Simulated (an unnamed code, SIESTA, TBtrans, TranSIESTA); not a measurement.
# 2 layers of NaF(001) between Nb(100) leads: electron transport, part 2 of 4

Aim: how much does the transmission of 2 layers of NaF(001) between Nb(100) leads hang on the level of theory, and what does each level cost? The current runs along the third cell vector; the first and last atoms are layers of the leads.

SIESTA 5.4.2, TranSIESTA 5.4.2, TBtrans 5.4.2 and the unnamed code; PBE, numerical atomic orbitals (DZP), PseudoDojo norm-conserving files converted to PSML; other levels are named step by step (the session's first sound run).

So far. Step 2 (Bulk run of the lead): SIESTA lists orbital radii in bohr. The longest on the lead's atoms, 7.97 bohr, is 4.22 Å, so two such orbitals overlap up to 8.43 Å; the nearest atoms of layers two apart are 8.63 Å apart. The projectors of the pseudopotentials let the Hamiltonian reach a little farther than the overlap. Step 3 (The junction at zero bias, case PBE, DZP): The open region is not held to a fixed charge; it ends 0.012 electron under neutrality, which is small.

## Step 4: Transmission at zero bias, case PBE, DZP

This step: PBE, numerical atomic orbitals (DZP), PseudoDojo norm-conserving files converted to PSML; open system by non-equilibrium Green functions (TBtrans 5.4.2).

T(E) comes from the Green function of the saved Hamiltonian with both leads attached, energy by energy.

TBT.fdf reads:

```
TS.Voltage 0 eV
%block TBT.k
  16 0 0 0.0
  0 16 0 0.0
  0 0 1 0.0
%endblock TBT.k
%block TBT.Contour.line
  from -1.02 eV to 1.02 eV
  delta 0.04 eV
  method mid-rule
%endblock TBT.Contour.line
TBT.T.Bulk true
TBT.DOS.Gf true
TBT.T.Eig 0
TBT.Elecs.Eta 0.0001 eV
%include DEV.fdf
```

Run with:

```bash
$ OMP_NUM_THREADS=1 mpirun -n 4 tbtrans TBT.fdf > dzp.tbt0.out
```

Numbers of over 12 decimals in the logs are rounded to 6 here.

The program printed:

```text
[set-up: chosen lines alone; mixer, timer, moment and ruler lines and repeats of a warning are left out throughout]
                           *  WELCOME TO TBtrans  *
reinit: Reading from file TBT.fdf
reinit: System Label: DEV
tbt: Number of transport k-points = 130
tbt: Electronic temperature (reference)             =  300.0000 K
tbt: No applied bias
tbt:           >> Electrodes <<
tbt: >> Left
tbt:   Chemical shift                               =    0.000000 eV
tbt:   Electronic temperature                       =  300.000000 K
tbt:   Electrode self-energy imaginary Eta          =  0.1000E-03 eV
tbt: >> Right
tbt:   Chemical shift                               =    0.000000 eV
tbt:   Electronic temperature                       =  300.000000 K
tbt:   Electrode self-energy imaginary Eta          =  0.1000E-03 eV
ts:              >> TBtrans contour <<
 Left principal cell is perfect!
 Right principal cell is perfect!
Region (8): [A]-device
  [ 5 -- 12 ]
  [ 1 -- 4 ]
  [ 13 -- 16 ]
  [ 8 -- 12 ]
Region (3): [TRI] device region
tbt: Estimated file size of DEV.TBT.nc: 6.964 MB
[...]
Currents (ensure entire Fermi function window):
Left -> Right, V [V] / I [A]:  0.00000     V /  0.00000     A
Left -> Right, V [V] / P [W]:  0.00000     V /  0.00000     W
```

Numbers from this step:

```
transmission at the Fermi level : 0.02349
open channels of the lead       : 2.680
conductance                     : 0.02409 G₀
conductance per area            : 1.69e13 S/m²
```

One spin. Table of transmission by energy, zero at the Fermi level:

| energy (eV) | transmission |
| --- | --- |
| -1.000 | 7.1e-4 |
| -0.920 | 6.5e-4 |
| -0.880 | 7.4e-4 |
| -0.800 | 0.00116 |
| -0.720 | 0.00196 |
| -0.640 | 0.00810 |
| -0.600 | 0.0140 |
| -0.560 | 0.0157 |
| -0.520 | 0.00450 |
| -0.440 | 0.00374 |
| -0.360 | 0.0128 |
| -0.320 | 0.00956 |
| -0.240 | 0.00753 |
| -0.160 | 0.0320 |
| -0.120 | 0.0200 |
| -0.040 | 0.0210 |
| 0.000 | 0.0235 |
| 0.040 | 0.0262 |
| 0.120 | 0.0366 |
| 0.160 | 0.0276 |
| 0.200 | 0.0412 |
| 0.240 | 0.0145 |
| 0.320 | 0.0148 |
| 0.360 | 0.0140 |
| 0.440 | 0.0135 |
| 0.520 | 0.0614 |
| 0.600 | 0.0518 |
| 0.640 | 0.0495 |
| 0.720 | 0.0560 |
| 0.800 | 0.0592 |
| 0.880 | 0.0567 |
| 0.920 | 0.0580 |
| 1.000 | 0.0733 |

At the mean Fermi level; k in fractions of b1, b2. Transmission by k, the first 40 of 130 rows:

| k1 | k2 | weight | t |
| --- | --- | --- | --- |
| -0.4375 | 0 | 0.007812 | 2.84e-4 |
| -0.375 | 0 | 0.007812 | 0.001391 |
| -0.3125 | 0 | 0.007812 | 0.003284 |
| -0.25 | 0 | 0.007812 | 0.008659 |
| -0.1875 | 0 | 0.007812 | 0.4541 |
| -0.125 | 0 | 0.007812 | 0.05164 |
| -0.0625 | 0 | 0.007812 | 1.74e-4 |
| 0 | 0 | 0.003906 | 2.47e-10 |
| 0.5 | 0 | 0.003906 | 4.77e-5 |
| -0.4375 | 0.0625 | 0.007812 | 4.11e-4 |
| -0.375 | 0.0625 | 0.007812 | 0.002314 |
| -0.3125 | 0.0625 | 0.007812 | 0.0061 |
| -0.25 | 0.0625 | 0.007812 | 0.001435 |
| -0.1875 | 0.0625 | 0.007812 | 0.02714 |
| -0.125 | 0.0625 | 0.007812 | 0.3862 |
| -0.0625 | 0.0625 | 0.007812 | 0.04553 |
| 0 | 0.0625 | 0.007812 | 1.74e-4 |
| 0.0625 | 0.0625 | 0.007812 | 0.04553 |
| 0.125 | 0.0625 | 0.007812 | 0.3862 |
| 0.1875 | 0.0625 | 0.007812 | 0.02714 |
| 0.25 | 0.0625 | 0.007812 | 0.001435 |
| 0.3125 | 0.0625 | 0.007812 | 0.0061 |
| 0.375 | 0.0625 | 0.007812 | 0.002314 |
| 0.4375 | 0.0625 | 0.007812 | 4.11e-4 |
| 0.5 | 0.0625 | 0.007812 | 9.68e-5 |
| -0.4375 | 0.125 | 0.007812 | 9.08e-4 |
| -0.375 | 0.125 | 0.007812 | 0.001844 |
| -0.3125 | 0.125 | 0.007812 | 0.002311 |
| -0.25 | 0.125 | 0.007812 | 1.21e-4 |
| -0.1875 | 0.125 | 0.007812 | 3.48e-4 |
| -0.125 | 0.125 | 0.007812 | 0.07344 |
| -0.0625 | 0.125 | 0.007812 | 0.3862 |
| 0 | 0.125 | 0.007812 | 0.05164 |
| 0.0625 | 0.125 | 0.007812 | 0.3862 |
| 0.125 | 0.125 | 0.007812 | 0.07344 |
| 0.1875 | 0.125 | 0.007812 | 3.48e-4 |
| 0.25 | 0.125 | 0.007812 | 1.21e-4 |
| 0.3125 | 0.125 | 0.007812 | 0.002311 |
| 0.375 | 0.125 | 0.007812 | 0.001844 |
| 0.4375 | 0.125 | 0.007812 | 9.08e-4 |

Mulliken DOS an atom, one spin over height of the atomic layer and energy from the Fermi level.

Ten even steps from '_' (0.01 states/eV) to '@' (1.80 states/eV), each cell a mean:
```
__::____::__
__::____::__
__::____::__
__::____::__
..--____--..
..++____++..
::++____++::
::++____++::
::%%____%%::
--@@____@@--
::**____**::
::==____==::
--==____==--
--==____==--
----____----
::--____--::
::--____--::
::--____--::
::--____--::
::--____--::
::--____--::
::--____--::
```
Columns: height of the atomic layer (Å) from 7.47 to 18.1 (not evenly spaced); rows upwards: energy from the Fermi level (eV) from -1 to 1.

One spin. Table of open channels of the lead by energy, zero at the Fermi level:

| energy (eV) | open channels of the lead |
| --- | --- |
| -1.000 | 1.92 |
| -0.920 | 1.89 |
| -0.880 | 1.89 |
| -0.800 | 1.89 |
| -0.720 | 1.92 |
| -0.640 | 1.95 |
| -0.600 | 1.95 |
| -0.520 | 2.08 |
| -0.440 | 2.35 |
| -0.360 | 2.73 |
| -0.320 | 2.82 |
| -0.240 | 3.35 |
| -0.160 | 3.24 |
| -0.120 | 3.00 |
| -0.040 | 2.98 |
| 0.000 | 2.68 |
| 0.040 | 2.67 |
| 0.120 | 2.45 |
| 0.160 | 2.29 |
| 0.240 | 2.09 |
| 0.320 | 1.89 |
| 0.360 | 1.74 |
| 0.440 | 1.69 |
| 0.520 | 1.60 |
| 0.600 | 1.44 |
| 0.640 | 1.35 |
| 0.720 | 1.37 |
| 0.800 | 1.37 |
| 0.880 | 1.35 |
| 0.920 | 1.41 |
| 1.000 | 1.34 |

One spin; device region. The density of states, device by energy, zero at the Fermi level; read off at these points:

energy (eV), density of states, device (states/eV) and a bar from the least value:
```
   -1.000       2.29 ########
   -0.960       2.07 ######
   -0.880       2.36 ########
   -0.840       2.47 #########
   -0.800       2.22 #######
   -0.720       2.13 #######
   -0.680       2.04 ######
   -0.640       2.45 #########
   -0.560       2.53 #########
   -0.520       2.55 #########
   -0.440       2.30 ########
   -0.400       2.58 #########
   -0.360       2.54 #########
   -0.280       2.91 ###########
   -0.240       2.79 ###########
   -0.200       2.70 ##########
   -0.120       2.66 ##########
   -0.080       2.62 ##########
   -0.040       2.62 ##########
    0.000       2.84 ###########
    0.040       3.52 ###############
    0.080       3.50 ###############
    0.120       4.77 #######################
    0.200       5.96 ##############################
    0.240       3.50 ###############
    0.280       3.01 ############
    0.360       3.24 #############
    0.400       2.69 ##########
    0.440       2.60 ##########
    0.520       2.52 #########
    0.560       1.93 #####
    0.640       1.61 ###
    0.680       1.39 ##
    0.720       1.33 ##
    0.800       1.32 ##
    0.840       1.29 ##
    0.880       1.12 
    0.960       1.26 #
    1.000       1.04
```

The conductance is 0.0241 G0. By hand: With G0 = 2e²/h = 77.48 µS, G = 0.0241 × 77.48 µS = 1.87 µS, a resistance of 536 kΩ a cell. Per area that is a resistance of 0.0591 Ω µm². The largest transmission lies at k = (-0.19, 0.00), 0.45.

## Step 5: The same cell by plane waves

This step: PBE, plane waves with PAW; transmission by layers (unnamed code).

Plane waves have no basis tied to the atoms, so this run checks the orbital bases from outside. It uses PAW potentials and a periodic cell whose end atoms stand for the leads. Level: PBE, plane waves with PAW; transmission by layers.

input.yaml reads:

```yaml
crystal:
  lattice:
    - [3.32, 0.0, 0.0]
    - [0.0, 3.32, 0.0]
    - [0.0, 0.0, 25.56]
  atoms:
    - { symbol: Nb, position: [0.0, 0.0, 0.0324726135] }
    - { symbol: Nb, position: [0.5, 0.5, 0.0974178404] }
    - { symbol: Nb, position: [0.0, 0.0, 0.1623630673] }
    - { symbol: Nb, position: [0.5, 0.5, 0.2273082942] }
    - { symbol: Nb, position: [0.0, 0.0, 0.2922535211] }
    - { symbol: Nb, position: [0.5, 0.5, 0.357198748] }
    - { symbol: F, position: [0.5, 0.5, 0.4550078247] }
    - { symbol: Na, position: [0.0, 0.0, 0.4550078247] }
    - { symbol: F, position: [0.0, 0.0, 0.5449921753] }
    - { symbol: Na, position: [0.5, 0.5, 0.5449921753] }
    - { symbol: Nb, position: [0.0, 0.0, 0.642801252] }
    - { symbol: Nb, position: [0.5, 0.5, 0.7077464789] }
    - { symbol: Nb, position: [0.0, 0.0, 0.7726917058] }
    - { symbol: Nb, position: [0.5, 0.5, 0.8376369327] }
    - { symbol: Nb, position: [0.0, 0.0, 0.9025821596] }
    - { symbol: Nb, position: [0.5, 0.5, 0.9675273865] }
kpoints:
  mp_grid: { grid: [8, 8, 1] }
hamiltonian:
  xc: pbe
scf:
  occupations: { method: fermi_dirac, width: 0.05 }
output:
  transmission: { leads: [[0, 2]], e_range: [-1.0, 1.0], de: 0.04, kmesh: [16, 16] }
  write_potential: true
  write_density: true
  volumetric_format: npy
```

Run with:

```bash
$ dft run input.yaml --threads 4 --pin off --max-ram 14336MiB --backend cpu --events-out ev --progress --plain --runs-dir out
```

The program printed:

```text
Engine: dft, aarch64-unknown-linux-gnu
Pseudopotentials: kind: paw
Pseudopotential: Nb, paw, valence charge 13, recommended cutoff 420 eV (normal), Nb.paw
Pseudopotential: F, paw, valence charge 7, recommended cutoff 420 eV (normal), F.paw
Pseudopotential: Na, paw, valence charge 9, recommended cutoff 420 eV (normal), Na.paw
Functional definition: PBE
  parameter kappa = 0.804
  parameter beta = 0.066725
  exchange = pbe_x(kappa = kappa, mu = beta*pi^2/3)
  correlation = pbe_c(beta = beta)
Crystal: 16 atoms, lattice volume = 281.733 Å³
Basis set: ecut = 420 eV, 5565 PW (Γ)
Bands: 113, of which v1, the nominal top of the filled ones, is band 94 counted from 1 (93 counted from 0)
Symmetry: 16 space group operations
Space group: P4/nmm (ITA 129), of the structure as read, at distance tolerance 6.6e-5 Å
k-points: 15 of 64
Non-local potential: Nb, projectors of the file, l = 0: 3, l = 1: 2, l = 2: 2, l = 3: 1
Non-local potential: F, projectors of the file, l = 0: 2, l = 1: 2, l = 2: 1
Non-local potential: Na, projectors of the file, l = 0: 3, l = 1: 2, l = 2: 1
PAW form: soft (Blöchl's): semilocal exchange-correlation on the pseudo side does not see the compensation charge
PAW one-centre angular grid: Nb, 590 points (default); XC on 64 Gauss nodes
PAW one-centre angular grid: F, 110 points (default); XC on 64 Gauss nodes
PAW one-centre angular grid: Na, 110 points (default); XC on 64 Gauss nodes
Initial density: superposition of atomic densities (neutral atoms: chi_scale 0, normalization atom), corrected by the library's trained network
Initial wavefunctions: pseudopotential atomic-orbital guess
Functional: x = pbe(κ = 0.804, μ = 0.219515), c = pbe(β = 0.066725)
SCF iter   1: F=—  HF=-59221.001037 eV  |F-HF|=—  |Δ(HF+E_count)|=         —  Δρ=2.98e-2  dr2=1.62e2  ethr=1.77e-3  ⟨swp⟩=5.8  Hψ=6485  notcnv=0  defer=38
preconditioner: auto → LDOS  [metal: Δε(μ)=0.015 eV  Ē_g=4.202 eV  σ=0.050 eV  W_gap=0.07  n_scr=72 (ndim 8)  ℏωp=18.8 eV  f_vac=0.013  D(μ)=12.07/eV (n_scr^D=118)  β→1.0]
SCF iter   2: F=—  HF=-59219.603599 eV  |F-HF|=—  |Δ(HF+E_count)|=    1.40e0  Δρ=2.36e-2  dr2=5.67e1  ethr=1.77e-3  ⟨swp⟩=3.5  Hψ=2603  notcnv=0  defer=88
SCF iter   3: F=—  HF=-59219.282763 eV  |F-HF|=—  |Δ(HF+E_count)|=   3.21e-1  Δρ=4.85e-3  dr2=3.54e0  ethr=1.77e-3  ⟨swp⟩=2.5  Hψ=2099  notcnv=0  defer=63
SCF iter   4: F=—  HF=-59219.263847 eV  |F-HF|=—  |Δ(HF+E_count)|=   1.89e-2  Δρ=3.95e-3  dr2=1.33e0  ethr=1.77e-3  ⟨swp⟩=1.0  Hψ=1617  notcnv=0  defer=63
SCF iter   5: F=—  HF=-59219.257996 eV  |F-HF|=—  |Δ(HF+E_count)|=   5.85e-3  Δρ=2.53e-3  dr2=6.46e-1  ethr=7.09e-4  ⟨swp⟩=1.0  Hψ=1950  notcnv=0  defer=78
SCF iter   6: F=—  HF=-59219.254222 eV  |F-HF|=—  |Δ(HF+E_count)|=   3.77e-3  Δρ=8.81e-4  dr2=6.67e-2  ethr=3.44e-4  ⟨swp⟩=1.0  Hψ=1617  notcnv=0  defer=78
SCF iter   7: F=—  HF=-59219.253788 eV  |F-HF|=—  |Δ(HF+E_count)|=   4.34e-4  Δρ=2.98e-4  dr2=7.81e-3  ethr=3.55e-5  ⟨swp⟩=1.0  Hψ=1617  notcnv=0  defer=78
SCF iter   8: F=—  HF=-59219.253734 eV  |F-HF|=—  |Δ(HF+E_count)|=   5.33e-5  Δρ=3.59e-5  dr2=4.25e-5  ethr=4.15e-6  ⟨swp⟩=1.0  Hψ=1617  notcnv=0  defer=78
SCF iter   9: F=—  HF=-59219.253911 eV  |F-HF|=—  |Δ(HF+E_count)|=   1.77e-4  Δρ=1.45e-5  dr2=4.05e-6  ethr=2.26e-8  ⟨swp⟩=2.0  Hψ=1938  notcnv=0  defer=78
SCF iter  10: F=—  HF=-59219.253911 eV  |F-HF|=—  |Δ(HF+E_count)|=   4.81e-8  Δρ=5.91e-6  dr2=1.47e-6  ethr=2.15e-9  ⟨swp⟩=1.3  Hψ=1635  notcnv=0  defer=78
SCF iter  11: F=-59219.253911 eV  HF=-59219.253911 eV  |F-HF|=6.65e-8  |Δ(HF+E_count)|=   1.35e-9  Δρ=1.58e-6  dr2=7.15e-8  ethr=5.32e-11  ⟨swp⟩=11.7  Hψ=4817  notcnv=0
SCF 1 converged in 11 iterations: F = -59219.253911 eV  dr2 = 7.15e-8
  greatest PAW one-centre occupation: 0.999 electrons in one spin orbital (limit 2), on the Na atom at site 9 (counted from 0), in its partial waves of l = 0
transmission: 213 of 2070 steps passed
transmission: 414 of 2070 steps passed
[...]
transmission: 2070 of 2070 steps passed
SCF converged after 11 iterations
Free energy (F): -59219.253911 eV
Harris-Foulkes:  -59219.253911 eV  (|F-HF|=6.65e-8)
Internal energy: -59219.099204 eV  (E = F + TS)
E sigma→0 (E₀):  -59219.176558 eV
Entropy (-TS):   -0.154707 eV (-9.669 meV/atom)
Fermi energy:    14.821836 eV
--- Per-component energies (eV) ---
  E_band       = -1502.637770
  E_kinetic    = 5382.435268
  E_local      = -14641.638197  (includes V_loc(G=0)·N_el)
  E_nonlocal   = 1816.641474
  E_hartree    = 5149.238973
  E_xc         = -2341.395330
  E_vxc        = -2856.396771  (∫ρ·V_xc dr)
  E_paw        = -37807.508996  (= ΣΔE_a)
  E_vpaw       = -1502.176132  (= ΣTr[D̂ρ^β])
  E_aug_tail   = 0.004219  (compensation charges beyond the density's cutoff)
  E_ewald      = -16776.876616
  E_smearing   = -0.154707  (= −TS)
  E_closure    = -0.000000  (closes the sum)
  Σ components = -59219.253911   (vs F -59219.253911, Δ=0.00e0)
--- Band table (eV; the first three rows and the last of 15) ---
  k-point 0: bands = [... 90 lower, 15.1690, 15.1887, 15.1887, 15.2239, 15.2789, 15.2789, 15.3233, 15.5499, ... 15 higher]
  k-point 1: bands = [... 90 lower, 14.9098, 15.0120, 15.0147, 15.0215, 15.1277, 15.2900, 15.2964, 15.4536, ... 15 higher]
  k-point 2: bands = [... 90 lower, 14.7499, 14.7675, 14.7852, 14.8299, 14.9014, 14.9112, 15.0769, 15.3376, ... 15 higher]
  k-point 14: bands = [... 90 lower, 14.4589, 14.4589, 15.0570, 15.0570, 15.7537, 15.7537, 16.4773, 16.4773, ... 15 higher]
--- Transmission ---
  basis      : 97 plane waves across, 46 finite elements along
  points     : 45, standing for a mesh of 16 x 16
  energies   : 51 from -1.000000 to 1.000000 eV about the Fermi level, 0.040000 eV apart; the leads are filled to 0.000000 eV, and channels, transmission and decay are at 0.000000 eV
  crystal 0  : Nb2, at the sites [0, 2], period 3.3200 Å, over 19.92 Å; its Hamiltonian steps by up to 73.6 meV: too much for a lead, lay more layers or, if its atoms are ordered, name the step of that order
    offset         : up to 0.0000 Å between an atom of the period and one for which it stands
    channels       : 2.855469e0 a spin
    conductance    : none, the energies end too early or step too widely for 300 K: set another output.transmission.e_range or a lower de, or, where they end at an eighth of basis.ecutwfc, a higher one
  junction   : crystal 0 to crystal 0, 0.70 to 22.94 Å
    transmission   : 1.695315e-2 a spin
    conductance    : none, the energies end too early or step too widely for 300 K: set another output.transmission.e_range or a lower de, or, where they end at an eighth of basis.ecutwfc, a higher one
```

Elapsed: 2.2 min, on 4 threads; peak memory 1.1 GiB; 8 min of CPU time.

The column dr2 measures how far the density is from self-consistency, as an energy; F and HF (Harris–Foulkes) agree once it is small.

This step gave:

- free energy: -59219.2539 eV
- transmission at the Fermi level: 0.01695

One spin. Transmission against energy, zero at the Fermi level:

| energy (eV) | transmission |
| --- | --- |
| -1.000 | 5.8e-4 |
| -0.960 | 4.2e-4 |
| -0.880 | 5.8e-4 |
| -0.840 | 5.9e-4 |
| -0.800 | 9.5e-4 |
| -0.720 | 0.00173 |
| -0.680 | 0.00399 |
| -0.640 | 0.0145 |
| -0.560 | 0.0146 |
| -0.520 | 0.00426 |
| -0.440 | 0.00228 |
| -0.400 | 0.00313 |
| -0.360 | 0.0169 |
| -0.280 | 0.00452 |
| -0.240 | 0.00618 |
| -0.200 | 0.00607 |
| -0.120 | 0.0124 |
| -0.080 | 0.0124 |
| -0.040 | 0.0143 |
| 0.000 | 0.0170 |
| 0.040 | 0.0200 |
| 0.080 | 0.0323 |
| 0.120 | 0.0381 |
| 0.200 | 0.0460 |
| 0.240 | 0.0136 |
| 0.280 | 0.0142 |
| 0.360 | 0.0167 |
| 0.400 | 0.0162 |
| 0.440 | 0.00189 |
| 0.520 | 0.0622 |
| 0.560 | 0.0630 |
| 0.640 | 0.0548 |
| 0.680 | 0.0534 |
| 0.720 | 0.0547 |
| 0.800 | 0.0616 |
| 0.840 | 0.0604 |
| 0.880 | 0.0582 |
| 0.960 | 0.0663 |
| 1.000 | 0.0754 |

One spin. Table of open channels of the lead by energy, zero at the Fermi level:

| energy (eV) | open channels of the lead |
| --- | --- |
| -1.000 | 1.90 |
| -0.920 | 1.86 |
| -0.880 | 1.95 |
| -0.800 | 1.98 |
| -0.720 | 1.90 |
| -0.640 | 1.95 |
| -0.600 | 1.95 |
| -0.520 | 2.01 |
| -0.440 | 2.36 |
| -0.360 | 2.71 |
| -0.320 | 2.79 |
| -0.240 | 3.36 |
| -0.160 | 3.21 |
| -0.120 | 3.15 |
| -0.040 | 2.95 |
| 0.000 | 2.86 |
| 0.040 | 2.59 |
| 0.120 | 2.48 |
| 0.160 | 2.39 |
| 0.240 | 2.18 |
| 0.320 | 1.95 |
| 0.360 | 1.87 |
| 0.440 | 1.73 |
| 0.520 | 1.51 |
| 0.600 | 1.37 |
| 0.640 | 1.35 |
| 0.720 | 1.37 |
| 0.800 | 1.37 |
| 0.880 | 1.35 |
| 0.920 | 1.29 |
| 1.000 | 1.29 |

The transmission at the Fermi level is 0.0170.

[end of part 2 of 4]

[Logs are printed without paths, hosts, clocks, repeated set-up lines and the standing remarks that a program may print on its own settings, such as how far it seeks lower states.]

[Hosts, paths, dates, database ids (printed as entryN), source tags and the programs' standing remarks are cut or masked in the printed files.]

[The hand estimate by Mott's formula is printed only where it lies within 25 % of the full integral.]
